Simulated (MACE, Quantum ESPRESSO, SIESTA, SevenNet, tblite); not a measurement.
# How strongly do the parts of twisted Ti3C2O2 MXene bilayer, 38.21° (98 atoms) bind? Programs compared

Aim: the interaction energy between the parts of twisted Ti3C2O2 MXene bilayer, 38.21° (98 atoms) at a plane-wave level, and what other programs and methods make of it.

The results are calculated values.

## Step 1: The cell

The cell holds 98 atoms (42 Ti, 28 C and 28 O), with edges of 8.04, 8.04 and 28.52 Å. Recipe: Ti3C2O2 MXene (a = 3.04 Å) under Ti3C2O2 MXene (a = 3.04 Å), bilayer, commensurate cell of 7 unit cells a layer, twist 38.21 deg; facing planes 2.72 Å apart; 12 Å of vacuum; layers as built, displaced by a Gaussian of 0.01 Å. Regions: layer 1, 49 atoms; layer 2, 49 atoms.

## Step 2: The reference input

Quantum ESPRESSO 7.5: Kohn-Sham DFT, PBE+D3(BJ), SSSP efficiency 1.3.0 pseudopotentials, plane waves. Its input, pw.in, for the unchanged cell:

```
&control
  calculation = 'scf'
  pseudo_dir = './pseudo'
  outdir = './tmp'
  disk_io = 'none'
  tprnfor = .true.
/
&system
  ibrav = 0
  nat = 98
  ntyp = 3
  ecutwfc = 60
  ecutrho = 480
  nosym = .true.
  occupations = 'smearing'
  smearing = 'fd'
  degauss = 0.003675
  vdw_corr = 'dft-d3'
  dftd3_version = 4
  dftd3_threebody = .false.
/
&electrons
  conv_thr = 4.9e-07
  electron_maxstep = 100
  mixing_beta = 0.2
  mixing_mode = 'local-TF'
  diagonalization = 'david'
/
ATOMIC_SPECIES
Ti 47.867 Ti.upf
C 12.011 C.upf
O 15.999 O.upf
CELL_PARAMETERS angstrom
8.04310 0.00000 0.00000
-4.02155 6.96553 0.00000
0.00000 0.00000 28.52000
ATOMIC_POSITIONS crystal
Ti 0.00021 0.00000 0.33138
C 0.19167 0.24014 0.37643
C 0.23931 0.04940 0.28700
Ti 0.23820 0.04688 0.42089
[... 92 atom lines left out ...]
O 0.50749 0.70049 0.78953
O 0.50767 0.69998 0.54749
K_POINTS gamma
```

```console
$ OMP_NUM_THREADS=1 mpirun -np 4 pw.x -in pw.in > output.txt
```

Wall time 20 min (4 MPI ranks of Arm Neoverse V1, shared host); peak memory 6.2 GiB.

It converged with an r.m.s. force component of 0.26 eV/Å.

## Step 3: Levels of theory

Every level solves the same cells as single points. CPU time is summed over a level's finished runs, on a host shared with the other runs, so it is rough; the force column is the median over cells of the r.m.s. difference of force components from the reference.

```
             level                      basis or training data  k-points  runs finished  CPU time  peak memory (GiB)  force difference (meV/Å)
    QE, PBE+D3(BJ)     plane waves, SSSP efficiency, 60/480 Ry         Γ         3 of 3     2.9 h                6.2                 reference
   tblite GFN1-xTB  tight binding with its own dispersion term         Γ         3 of 3         -                  -                       458
MACE MP-0b3 medium          trained on PBE(+U) plane-wave data         -         3 of 3         -                  -                       291
     SevenNet l3i5          trained on PBE(+U) plane-wave data         -         3 of 3         -                  -                       143
```

The reference's own r.m.s. force component runs from 257 to 267 meV/Å over these cells.

## Step 4: Interaction energy

Whole cell less its two parts, each frozen at its place in the whole and solved in the same cell at the same level, so that each level's energy zero cancels. The face is 56.02 Å²; the nearest atoms of the two parts stand 2.74 Å apart.

```tsv
level	interaction (eV)	per area (meV/Å²)	with counterpoise (meV/Å²)	pairwise dispersion term (meV/Å²)	the rest (meV/Å²)	net force on the upper part, outwards (eV/Å)
QE, PBE+D3(BJ)	-1.862	-33.2	-	-38.9	5.7	-0.10
tblite GFN1-xTB	-3.360	-60.0	-	-	-	-2.19
MACE MP-0b3 medium	1.211	21.6	-	-	-	2.69
SevenNet l3i5	-0.986	-17.6	-	-	-	-0.28
```

The rest is the uncorrected interaction less the dispersion term. Worked for the reference: -91182.0540 eV for the whole, less -45590.0866 and -45590.1057 eV for the parts, leaves -1.8617 eV; over 56.02 Å² that is -33.2 meV/Å², or -0.53 J/m².

## Step 5: Findings

With plane waves (PBE+D3(BJ)) the parts bind by 33.2 meV/Å² at this geometry: the dispersion term gives -38.9 and the rest 5.7 meV/Å². The learned potentials give 21.6 (MACE MP-0b3 medium) and -17.6 (SevenNet l3i5) meV/Å². They carry no dispersion term, so the fair yardstick is the reference without it, 5.7 meV/Å². MACE MP-0b3 medium and SevenNet l3i5 lie over 10 meV/Å² from it. tblite GFN1-xTB gives -60.0 meV/Å², 1.8 times the reference.

**Limits.** The parts are frozen, so their deformation isn't counted. The parts also feel their periodic images across the vacuum, and no dipole correction is made. No level relaxed the geometry, so these aren't equilibrium binding energies. The reference has no spin polarisation, so moments on Ti can't form in it, and no Hubbard term. The reference samples only Γ, in a cell whose shortest periodic width is 7 Å. The reference isn't exact: its cutoffs and mesh weren't converged further here. The learned potentials mimic data converged in k, so the sampling error of the reference's coarse mesh counts against them here, while programs on the same mesh share it. Where levels are smeared, the DFT runs use Fermi–Dirac occupations at 580 K (0.05 eV), and energies are free energies.

[Logs are printed without paths, hosts, clocks, repeated set-up lines and the standing remarks that a program may print on its own settings, such as how far it seeks lower states.]

[Hosts, paths, dates, database ids (printed as entryN), source tags and the programs' standing remarks are cut or masked in the printed files.]
